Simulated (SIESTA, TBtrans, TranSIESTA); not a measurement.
# BN in line between two W chains (relaxed at zero bias, lead layers held): electron transport, part 2 of 2

Aim: the current through BN in line between two W chains (relaxed at zero bias, lead layers held) as the bias grows, with the potential solved under bias. The current runs along the third cell vector; the first and last atoms are layers of the leads.

SIESTA 5.4.2, TranSIESTA 5.4.2 and TBtrans 5.4.2; PBE, numerical atomic orbitals (SZP), PseudoDojo norm-conserving files converted to PSML; Green functions with half-infinite leads (the session's first sound run).

So far, transmission at the Fermi level: step 5 (T(E) at 0 V, case first run) 0.579. Also open channels of the lead: step 5 6.00.

## 7. Transmission and current under bias, bias -0.3 V

This step: PBE, numerical atomic orbitals (SZP), PseudoDojo norm-conserving files converted to PSML; open system by non-equilibrium Green functions (TBtrans 5.4.2).

The transmission is formed anew from the Hamiltonian under bias, and the current is its integral weighted by the difference of the leads' Fermi functions.

File TBT.fdf:

```
TS.Voltage -0.3 eV
%block TBT.k
  1 0 0 0.0
  0 1 0 0.0
  0 0 1 0.0
%endblock TBT.k
%block TBT.Contour.line
  from -2.0125 eV to 2.0125 eV
  delta 0.025 eV
  method mid-rule
%endblock TBT.Contour.line
TBT.T.Bulk true
TBT.DOS.Gf true
TBT.T.Eig 3
TBT.Elecs.Eta 0.0001 eV
TBT.DOS.A true
TBT.Current.Orb true
%include DEV.fdf
```

On the command line:

```console
OMP_NUM_THREADS=1 mpirun -n 4 tbtrans TBT.fdf > main.tbt-0.3.out
```

It took 1.4 s on 4 MPI ranks of Arm Neoverse V1, shared host; peak memory 0.19 GiB.

Numbers from this step:

| Quantity | Value |
| --- | --- |
| transmission at the Fermi level | 0.5932 |
| current | -1.38e-5 A, both spins |

One spin; bias -0.3 V. Transmission against energy, zero at the mean Fermi level:

energy (eV), transmission and a bar:
```
   -2.000       0.51 #############
   -1.900       0.53 ##############
   -1.800       0.51 #############
   -1.700       0.49 ############
   -1.600       0.47 ############
   -1.500       0.46 ###########
   -1.400       0.45 ###########
   -1.300       0.44 ###########
   -1.200       0.44 ###########
   -1.100       0.44 ###########
   -1.000       0.44 ###########
   -0.900       0.45 ###########
   -0.800       0.45 ###########
   -0.700       0.46 ############
   -0.600       0.47 ############
   -0.500       0.49 ############
   -0.400       0.50 #############
   -0.300       0.52 #############
   -0.200       0.54 ##############
   -0.100       0.57 ##############
    0.000       0.59 ###############
    0.100       0.62 ################
    0.200       0.66 #################
    0.300       0.69 ##################
    0.400       0.73 ###################
    0.500       0.77 ####################
    0.600       0.81 #####################
    0.700       0.86 #######################
    0.800       0.90 ########################
    0.900       0.95 #########################
    1.000       0.99 ##########################
    1.100       1.03 ############################
    1.200       1.07 #############################
    1.300       1.10 ##############################
    1.400       1.11 ##############################
    1.425       1.12 ##############################
    1.500       1.10 ##############################
    1.600       1.02 ###########################
    1.700       0.52 #############
    1.800       0.05 
    1.900       0.06 
    2.000       0.06
```

The current is -13.8 μA for both spins, so I/V is 0.595 G0. TBtrans prints one spin, half of that. By hand: Landauer's sum over the window from -0.15 to 0.15 eV: T at five even points is 0.554, 0.573, 0.593, 0.615, 0.639, Simpson's rule gives a mean of 0.594, and I ≈ 77.48 µS × 0.594 × -0.3 V = -13.8 μA, with sharp Fermi edges.

## 8. Self-consistent junction under bias, bias -0.6 V

This step: PBE, numerical atomic orbitals (SZP), PseudoDojo norm-conserving files converted to PSML; open system by non-equilibrium Green functions (TranSIESTA 5.4.2).

The bias moves on to -0.6 V from the last converged density.

File DEV.fdf:

```
SystemLabel DEV
NumberOfAtoms 14
NumberOfSpecies 3
%block ChemicalSpeciesLabel
  1 74 W
  2 5 B
  3 7 N
%endblock ChemicalSpeciesLabel
LatticeConstant 1.0 Ang
%block LatticeVectors
  9.000000 0.000000 0.000000
  0.000000 9.000000 0.000000
  0.000000 0.000000 29.625000
%endblock LatticeVectors
AtomicCoordinatesFormat Ang
%block AtomicCoordinatesAndAtomicSpecies
  4.500000 4.500000 1.125000 1
  4.500000 4.500000 3.375000 1
  4.500000 4.500000 5.625000 1
  4.500000 4.500000 7.875000 1
  4.500000 4.500000 10.165187 1
  4.500000 4.500000 12.242189 1
  4.500000 4.500000 14.250612 2
  4.500000 4.500000 15.528091 3
  4.500000 4.500000 17.381897 1
  4.500000 4.500000 19.482491 1
  4.500000 4.500000 21.750000 1
  4.500000 4.500000 24.000000 1
  4.500000 4.500000 26.250000 1
  4.500000 4.500000 28.500000 1
%endblock AtomicCoordinatesAndAtomicSpecies
XC.Functional GGA
XC.Authors PBE
PAO.BasisSize SZP
PAO.EnergyShift 0.01 Ry
PAO.SplitNorm 0.15
Mesh.Cutoff 300 Ry
ElectronicTemperature 300 K
Spin non-polarized
MaxSCFIterations 120
SCF.MustConverge true
SCF.DM.Tolerance 0.002
SCF.H.Tolerance 0.03 eV
TS.SCF.DM.Tolerance 0.0001
TS.SCF.H.Tolerance 3.675e-04 Ry
SCF.Mixer.Method Pulay
SCF.Mixer.Weight 0.1
SCF.Mixer.History 4
WriteMullikenPop 1
%block kgrid.MonkhorstPack
  1 0 0 0.0
  0 1 0 0.0
  0 0 6 0.0
%endblock kgrid.MonkhorstPack
%block TS.Elecs
  Left
  Right
%endblock TS.Elecs
%block TS.Elec.Left
  HS ELEC.TSHS
  chemical-potential Left
  semi-inf-direction -A3
  electrode-position 1
  bulk true
  Eta 0.0001 eV
  Out-of-core true
  tbt.Out-of-core false
%endblock TS.Elec.Left
%block TS.Elec.Right
  HS ELEC.TSHS
  chemical-potential Right
  semi-inf-direction +A3
  electrode-position end -1
  bulk true
  Eta 0.0001 eV
  Out-of-core true
  tbt.Out-of-core false
%endblock TS.Elec.Right
%block TS.ChemPots
  Left
  Right
%endblock TS.ChemPots
%block TS.ChemPot.Left
  mu V/2
  contour.eq
    begin
      C-Left
      T-Left
    end
%endblock TS.ChemPot.Left
%block TS.Contour.C-Left
  part circle
  from -100.0 eV + V/2 to -10 kT + V/2
  points 40
  method g-legendre
%endblock TS.Contour.C-Left
%block TS.Contour.T-Left
  part tail
  from prev to inf
  points 10
  method g-fermi
%endblock TS.Contour.T-Left
%block TS.ChemPot.Right
  mu -V/2
  contour.eq
    begin
      C-Right
      T-Right
    end
%endblock TS.ChemPot.Right
%block TS.Contour.C-Right
  part circle
  from -100.0 eV - V/2 to -10 kT - V/2
  points 40
  method g-legendre
%endblock TS.Contour.C-Right
%block TS.Contour.T-Right
  part tail
  from prev to inf
  points 10
  method g-fermi
%endblock TS.Contour.T-Right
TS.Elecs.Neglect.Principal true
TS.Contours.Eq.Pole 2.5 eV
%block TS.Contours.nEq
  neq
%endblock TS.Contours.nEq
%block TS.Contour.nEq.neq
  part line
  from -|V|/2 - 5 kT to |V|/2 + 5 kT
  delta 0.02 eV
  method mid-rule
%endblock TS.Contour.nEq.neq
SaveElectrostaticPotential true
DM.UseSaveDM true
SolutionMethod transiesta
TS.Voltage -0.6 eV
TS.SCF.dQ.Converge false
TS.Contours.nEq.Eta 0.005 eV
```

On the command line:

```console
OMP_NUM_THREADS=1 mpirun -n 4 siesta DEV.fdf > main.scf-0.6.out
```

The job ended after 15 s (4 MPI ranks; peak memory 1 GiB).

Electrostatic, mean over the points within 1.5 Å of the atoms' projections. Potential energy less that at 0 V, bias -0.6 V against z:

z (Å), potential energy less that at 0 V, bias -0.6 V (eV) and a bar from the least value:
```
        0     -0.300 
        1     -0.295 #
        2     -0.289 #
        3     -0.284 #
        4     -0.279 #
        5     -0.276 ##
        6     -0.275 ##
        7     -0.282 #
        8     -0.297 
        9     -0.307 
       10     -0.289 #
       11     -0.223 ####
       12     -0.304 
       13     -0.223 ####
       14     -0.053 #############
       15      0.049 ##################
       16      0.080 ###################
       17      0.275 #############################
       18      0.287 #############################
       19      0.250 ############################
       20      0.281 #############################
       21      0.300 ##############################
       22      0.295 ##############################
       23      0.281 #############################
       24      0.279 #############################
       25      0.280 #############################
       26      0.284 #############################
       27      0.288 #############################
       28      0.293 ##############################
       29      0.298 ##############################
```

The open region is not held to a fixed charge; it ends 0.0063 electron over neutrality, which is small.

## 9. Transmission and current under bias, bias -0.6 V

This step: PBE, numerical atomic orbitals (SZP), PseudoDojo norm-conserving files converted to PSML; open system by non-equilibrium Green functions (TBtrans 5.4.2).

TBT.fdf, as its differences from that of step 7:

```diff
@@ -1,2 +1,2 @@
-TS.Voltage -0.3 eV
+TS.Voltage -0.6 eV
 %block TBT.k
```

On the command line:

```console
OMP_NUM_THREADS=1 mpirun -n 4 tbtrans TBT.fdf > main.tbt-0.6.out
```

It took 1.4 s on 4 MPI ranks; peak memory 0.19 GiB.

One spin; bias -0.6 V. The transmission by energy, zero at the mean Fermi level:

| energy (eV) | transmission |
| --- | --- |
| -2.000 | 0.496 |
| -1.900 | 0.471 |
| -1.800 | 0.523 |
| -1.700 | 0.512 |
| -1.600 | 0.491 |
| -1.500 | 0.474 |
| -1.400 | 0.463 |
| -1.300 | 0.456 |
| -1.200 | 0.452 |
| -1.100 | 0.452 |
| -1.000 | 0.453 |
| -0.900 | 0.458 |
| -0.800 | 0.465 |
| -0.700 | 0.474 |
| -0.600 | 0.485 |
| -0.500 | 0.499 |
| -0.400 | 0.516 |
| -0.300 | 0.535 |
| -0.200 | 0.556 |
| -0.100 | 0.580 |
| 0.000 | 0.607 |
| 0.100 | 0.637 |
| 0.200 | 0.669 |
| 0.300 | 0.703 |
| 0.400 | 0.741 |
| 0.500 | 0.780 |
| 0.600 | 0.820 |
| 0.700 | 0.862 |
| 0.800 | 0.903 |
| 0.900 | 0.943 |
| 1.000 | 0.980 |
| 1.100 | 1.01 |
| 1.200 | 1.03 |
| 1.275 | 1.04 |
| 1.300 | 1.04 |
| 1.400 | 1.00 |
| 1.500 | 0.832 |
| 1.600 | 0.0531 |
| 1.700 | 0.0539 |
| 1.800 | 0.0549 |
| 1.900 | 0.0554 |
| 2.000 | 0.0559 |

The current is -28.4 μA for both spins, so I/V is 0.611 G0. TBtrans prints one spin, half of that.

## 10. Self-consistent junction under bias, bias -0.9 V

This step: PBE, numerical atomic orbitals (SZP), PseudoDojo norm-conserving files converted to PSML; open system by non-equilibrium Green functions (TranSIESTA 5.4.2).

The bias moves on to -0.9 V from the last converged density.

DEV.fdf, as its differences from that of step 8:

```diff
@@ -136,3 +136,3 @@
 SolutionMethod transiesta
-TS.Voltage -0.6 eV
+TS.Voltage -0.9 eV
 TS.SCF.dQ.Converge false
```

On the command line:

```console
OMP_NUM_THREADS=1 mpirun -n 4 siesta DEV.fdf > main.scf-0.9.out
```

Wall time 14 s (4 MPI ranks); peak memory 1 GiB.

Electrostatic, mean over the points within 1.5 Å of the atoms' projections. Potential energy less that at 0 V, bias -0.9 V against z:

| z (Å) | potential energy less that at 0 V, bias -0.9 V (eV) |
| --- | --- |
| 0 | -0.450 |
| 1 | -0.442 |
| 2 | -0.433 |
| 3 | -0.426 |
| 4 | -0.418 |
| 5 | -0.413 |
| 6 | -0.412 |
| 7 | -0.422 |
| 8 | -0.447 |
| 9 | -0.462 |
| 10 | -0.435 |
| 11 | -0.335 |
| 12 | -0.459 |
| 13 | -0.331 |
| 14 | -0.0745 |
| 15 | 0.0731 |
| 16 | 0.123 |
| 17 | 0.415 |
| 18 | 0.430 |
| 19 | 0.375 |
| 20 | 0.422 |
| 21 | 0.450 |
| 22 | 0.442 |
| 23 | 0.423 |
| 24 | 0.418 |
| 25 | 0.420 |
| 26 | 0.426 |
| 27 | 0.432 |
| 28 | 0.440 |
| 29 | 0.448 |

The open region is not held to a fixed charge; it ends 0.0075 electron over neutrality, which is small.

## 11. Comparing the runs

The series side by side:

| bias (V) | excess charge of the open region (e) |
| --- | --- |
| -0.9 | 0.00747 |
| -0.6 | 0.00628 |
| -0.3 | 0.00562 |

The runs together. Potential energy less that at 0 V against z:

| z (Å) | -0.9 (eV) | -0.6 (eV) | -0.3 (eV) |
| --- | --- | --- | --- |
| 0 | -0.450 | -0.300 | -0.150 |
| 1 | -0.442 | -0.295 | -0.147 |
| 2 | -0.433 | -0.289 | -0.145 |
| 3 | -0.426 | -0.284 | -0.142 |
| 4 | -0.418 | -0.279 | -0.140 |
| 5 | -0.413 | -0.276 | -0.138 |
| 6 | -0.412 | -0.275 | -0.138 |
| 7 | -0.422 | -0.282 | -0.141 |
| 8 | -0.447 | -0.297 | -0.149 |
| 9 | -0.462 | -0.307 | -0.153 |
| 10 | -0.435 | -0.289 | -0.144 |
| 11 | -0.335 | -0.223 | -0.112 |
| 12 | -0.459 | -0.304 | -0.151 |
| 13 | -0.331 | -0.223 | -0.113 |
| 14 | -0.0745 | -0.0533 | -0.0283 |
| 15 | 0.0731 | 0.0485 | 0.0248 |
| 16 | 0.123 | 0.0801 | 0.0396 |
| 17 | 0.415 | 0.275 | 0.138 |
| 18 | 0.430 | 0.287 | 0.145 |
| 19 | 0.375 | 0.250 | 0.127 |
| 20 | 0.422 | 0.281 | 0.142 |
| 21 | 0.450 | 0.300 | 0.151 |
| 22 | 0.442 | 0.295 | 0.148 |
| 23 | 0.423 | 0.281 | 0.141 |
| 24 | 0.418 | 0.279 | 0.140 |
| 25 | 0.420 | 0.280 | 0.140 |
| 26 | 0.426 | 0.284 | 0.142 |
| 27 | 0.432 | 0.288 | 0.144 |
| 28 | 0.440 | 0.293 | 0.147 |
| 29 | 0.448 | 0.298 | 0.149 |

## 12. Transmission and current under bias, bias -0.9 V

This step: PBE, numerical atomic orbitals (SZP), PseudoDojo norm-conserving files converted to PSML; open system by non-equilibrium Green functions (TBtrans 5.4.2).

TBT.fdf, as its differences from that of step 9:

```diff
@@ -1,2 +1,2 @@
-TS.Voltage -0.6 eV
+TS.Voltage -0.9 eV
 %block TBT.k
```

On the command line:

```console
OMP_NUM_THREADS=1 mpirun -n 4 tbtrans TBT.fdf > main.tbt-0.9.out
```

Elapsed: 1.4 s, on 4 MPI ranks; peak memory 0.2 GiB.

One spin; bias -0.9 V. Table of transmission by energy, zero at the mean Fermi level:

energy (eV), transmission and a bar:
```
   -2.000      0.515 ###############
   -1.900      0.493 ###############
   -1.800      0.472 ##############
   -1.700      0.488 ##############
   -1.600      0.517 ###############
   -1.500      0.496 ###############
   -1.400      0.481 ##############
   -1.300      0.471 ##############
   -1.200      0.466 ##############
   -1.100      0.465 ##############
   -1.000      0.466 ##############
   -0.900      0.470 ##############
   -0.800      0.477 ##############
   -0.700      0.486 ##############
   -0.600      0.498 ###############
   -0.500      0.512 ###############
   -0.400      0.528 ################
   -0.300      0.547 ################
   -0.200      0.569 #################
   -0.100      0.594 ##################
    0.000      0.620 ###################
    0.100      0.649 ####################
    0.200      0.681 #####################
    0.300      0.715 ######################
    0.400      0.750 #######################
    0.500      0.787 ########################
    0.600      0.824 ##########################
    0.700      0.861 ###########################
    0.800      0.895 ############################
    0.900      0.925 #############################
    1.000      0.947 ##############################
    1.100      0.956 ##############################
    1.200      0.939 #############################
    1.300      0.854 ###########################
    1.400      0.417 ############
    1.500      0.052 
    1.600      0.053 
    1.700      0.054 
    1.800      0.054 
    1.900      0.055 
    2.000      0.056
```

The current is -43.8 μA for both spins, so I/V is 0.629 G0. TBtrans prints one spin, half of that. By hand: Landauer's sum over the window from -0.45 to 0.45 eV: T at five even points is 0.520, 0.564, 0.620, 0.689, 0.768, Simpson's rule gives a mean of 0.628, and I ≈ 77.48 µS × 0.628 × -0.9 V = -43.8 μA, with sharp Fermi edges.

## 13. Comparing the runs

The series side by side:

| bias (V) | current (A, both spins) |
| --- | --- |
| -0.9 | -4.38e-5 |
| -0.6 | -2.84e-5 |
| -0.3 | -1.38e-5 |

The runs together. The transmission by energy, zero at the mean Fermi level:

| energy (eV) | -0.9 | -0.6 | -0.3 |
| --- | --- | --- | --- |
| -2.000 | 0.515 | 0.496 | 0.507 |
| -1.900 | 0.493 | 0.471 | 0.535 |
| -1.800 | 0.472 | 0.523 | 0.514 |
| -1.700 | 0.488 | 0.512 | 0.491 |
| -1.600 | 0.517 | 0.491 | 0.472 |
| -1.500 | 0.496 | 0.474 | 0.458 |
| -1.400 | 0.481 | 0.463 | 0.449 |
| -1.300 | 0.471 | 0.456 | 0.443 |
| -1.200 | 0.466 | 0.452 | 0.440 |
| -1.100 | 0.465 | 0.452 | 0.440 |
| -1.000 | 0.466 | 0.453 | 0.442 |
| -0.900 | 0.470 | 0.458 | 0.446 |
| -0.800 | 0.477 | 0.465 | 0.453 |
| -0.700 | 0.486 | 0.474 | 0.462 |
| -0.600 | 0.498 | 0.485 | 0.473 |
| -0.500 | 0.512 | 0.499 | 0.487 |
| -0.400 | 0.528 | 0.516 | 0.503 |
| -0.300 | 0.547 | 0.535 | 0.522 |
| -0.200 | 0.569 | 0.556 | 0.543 |
| -0.100 | 0.594 | 0.580 | 0.567 |
| 0.000 | 0.620 | 0.607 | 0.593 |
| 0.100 | 0.649 | 0.637 | 0.623 |
| 0.200 | 0.681 | 0.669 | 0.655 |
| 0.300 | 0.715 | 0.703 | 0.690 |
| 0.400 | 0.750 | 0.741 | 0.728 |
| 0.500 | 0.787 | 0.780 | 0.769 |
| 0.600 | 0.824 | 0.820 | 0.811 |
| 0.700 | 0.861 | 0.862 | 0.856 |
| 0.800 | 0.895 | 0.903 | 0.901 |
| 0.900 | 0.925 | 0.943 | 0.947 |
| 1.000 | 0.947 | 0.980 | 0.991 |
| 1.100 | 0.956 | 1.01 | 1.03 |
| 1.200 | 0.939 | 1.03 | 1.07 |
| 1.275 | 0.887 | 1.04 | 1.09 |
| 1.300 | 0.854 | 1.04 | 1.10 |
| 1.400 | 0.417 | 1.00 | 1.11 |
| 1.425 | 0.0519 | 0.978 | 1.12 |
| 1.500 | 0.0519 | 0.832 | 1.10 |
| 1.600 | 0.0529 | 0.0531 | 1.02 |
| 1.700 | 0.0539 | 0.0539 | 0.520 |
| 1.800 | 0.0544 | 0.0549 | 0.0549 |
| 1.900 | 0.0550 | 0.0554 | 0.0560 |
| 2.000 | 0.0555 | 0.0559 | 0.0570 |

## 14. The I-V curve, case first run

This step: PBE, numerical atomic orbitals (SZP), PseudoDojo norm-conserving files converted to PSML; open system by non-equilibrium Green functions (SIESTA post-processed).

The currents of all voltages are gathered, beside the estimate that a fixed zero-bias T(E) would give.

Current through one cell, both spins against bias:

| bias (V) | self-consistent (μA) | from the zero-bias transmission (μA) |
| --- | --- | --- |
| 0.000 | 0 | 0 |
| -0.300 | -13.8 | -13.5 |
| -0.600 | -28.4 | -27.1 |
| -0.900 | -43.8 | -41.1 |

## 15. Self-consistent junction, 0 V: weight = 0.01 and history = 16

This step: PBE, numerical atomic orbitals (SZP), PseudoDojo norm-conserving files converted to PSML; open system by non-equilibrium Green functions (TranSIESTA 5.4.2).

Changed here: weight 0.01, history 16. The mixing changes the road to self-consistency and should leave the result alone.

DEV.fdf, as its differences from that of step 10:

```diff
@@ -39,3 +39,3 @@
 Spin non-polarized
-MaxSCFIterations 120
+MaxSCFIterations 200
 SCF.MustConverge true
@@ -44,6 +44,6 @@
 TS.SCF.DM.Tolerance 0.0001
-TS.SCF.H.Tolerance 3.675e-04 Ry
+TS.SCF.H.Tolerance 2.205e-04 Ry
 SCF.Mixer.Method Pulay
-SCF.Mixer.Weight 0.1
-SCF.Mixer.History 4
+SCF.Mixer.Weight 0.01
+SCF.Mixer.History 16
 WriteMullikenPop 1
@@ -136,3 +136,3 @@
 SolutionMethod transiesta
-TS.Voltage -0.9 eV
+TS.Voltage 0 eV
 TS.SCF.dQ.Converge false
```

On the command line:

```console
OMP_NUM_THREADS=1 mpirun -n 4 siesta DEV.fdf > main.v0.scf0.out
```

Elapsed: 42 s, on 4 MPI ranks; peak memory 1.1 GiB.

This step gave:

| Property | Result |
| --- | --- |
| excess charge of the open region | 0.0068 e |

The open region is not held to a fixed charge; it ends 0.0068 electron over neutrality, which is small. The largest force on an atom between the electrode layers and over 3 Å from them is 2.9 eV/Å.

## 16. Transmission at zero bias: weight = 0.01 and history = 16

This step: PBE, numerical atomic orbitals (SZP), PseudoDojo norm-conserving files converted to PSML; open system by non-equilibrium Green functions (TBtrans 5.4.2).

TBT.fdf, as its differences from that of step 12:

```diff
@@ -1,2 +1,2 @@
-TS.Voltage -0.9 eV
+TS.Voltage 0 eV
 %block TBT.k
```

On the command line:

```console
OMP_NUM_THREADS=1 mpirun -n 4 tbtrans TBT.fdf > main.v0.tbt0.out
```

Wall time 1.4 s (4 MPI ranks); peak memory 0.2 GiB.

Numbers from this step:

```
transmission at the Fermi level : 0.5789
conductance                     : 0.5792 G₀
thermopower                     : -3.506 μV/K
```

One spin. Table of transmission by energy, zero at the Fermi level:

| energy (eV) | transmission |
| --- | --- |
| -2.000 | 0.556 |
| -1.800 | 0.497 |
| -1.600 | 0.458 |
| -1.400 | 0.437 |
| -1.200 | 0.429 |
| -1.000 | 0.431 |
| -0.800 | 0.441 |
| -0.600 | 0.462 |
| -0.400 | 0.491 |
| -0.200 | 0.529 |
| 0.000 | 0.579 |
| 0.200 | 0.640 |
| 0.400 | 0.714 |
| 0.600 | 0.798 |
| 0.800 | 0.892 |
| 1.000 | 0.988 |
| 1.200 | 1.08 |
| 1.400 | 1.14 |
| 1.475 | 1.15 |
| 1.600 | 1.12 |
| 1.800 | 0.674 |
| 2.000 | 0.0555 |

The conductance is 0.579 G0, within 0.5 % of that of the case first run. The largest eigenchannels at the Fermi level pass 0.27, 0.27 and 0.041.

## 17. The I-V curve, case weight 0.01, history 16

This step: PBE, numerical atomic orbitals (SZP), PseudoDojo norm-conserving files converted to PSML; open system by non-equilibrium Green functions (SIESTA post-processed).

Table of current through one cell, both spins by bias:

| bias (V) | self-consistent (μA) | from the zero-bias transmission (μA) |
| --- | --- | --- |
| 0.000 | 0 | 0 |
| -0.300 | -13.8 | -13.5 |
| -0.600 | -28.4 | -27.1 |

## 18. Outcome

| Quantity | Value |
| --- | --- |
| conductance, first run | 0.579 G₀ |
| conductance, weight 0.01, history 16 | 0.579 G₀ |
| largest force component left on a free atom in the relaxation shown, at its settings | 0.0270 eV/Å |
| current at -0.9 V, first run | -43.8 μA |
| current at -0.6 V, weight 0.01, history 16 | -28.4 μA |

What this shows: The junction conducts 0.579 G0 at zero bias and carries -43.8 μA at -0.9 V. In the case first run the junction passes 9.7 % of what the lead's channels allow. At -0.9 V the self-consistent current is 1.1 times what the zero-bias transmission gives. No spin polarisation was allowed, although thin structures of W can carry moments. The leads are evenly spaced chains of single atoms, an idealisation: real ones can dimerise or buckle, and some carry moments. Spin-orbit coupling is left out. Of the session's 19 records, 5 are not shown: repeated electrode runs and relaxations, cycles of the same form as earlier ones, some side tests of settings, or summaries that rest on unsound runs.

[Logs are printed without paths, hosts, clocks, repeated set-up lines and the standing remarks that a program may print on its own settings, such as how far it seeks lower states.]

[Hosts, paths, dates, database ids (printed as entryN), source tags and the programs' standing remarks are cut or masked in the printed files.]
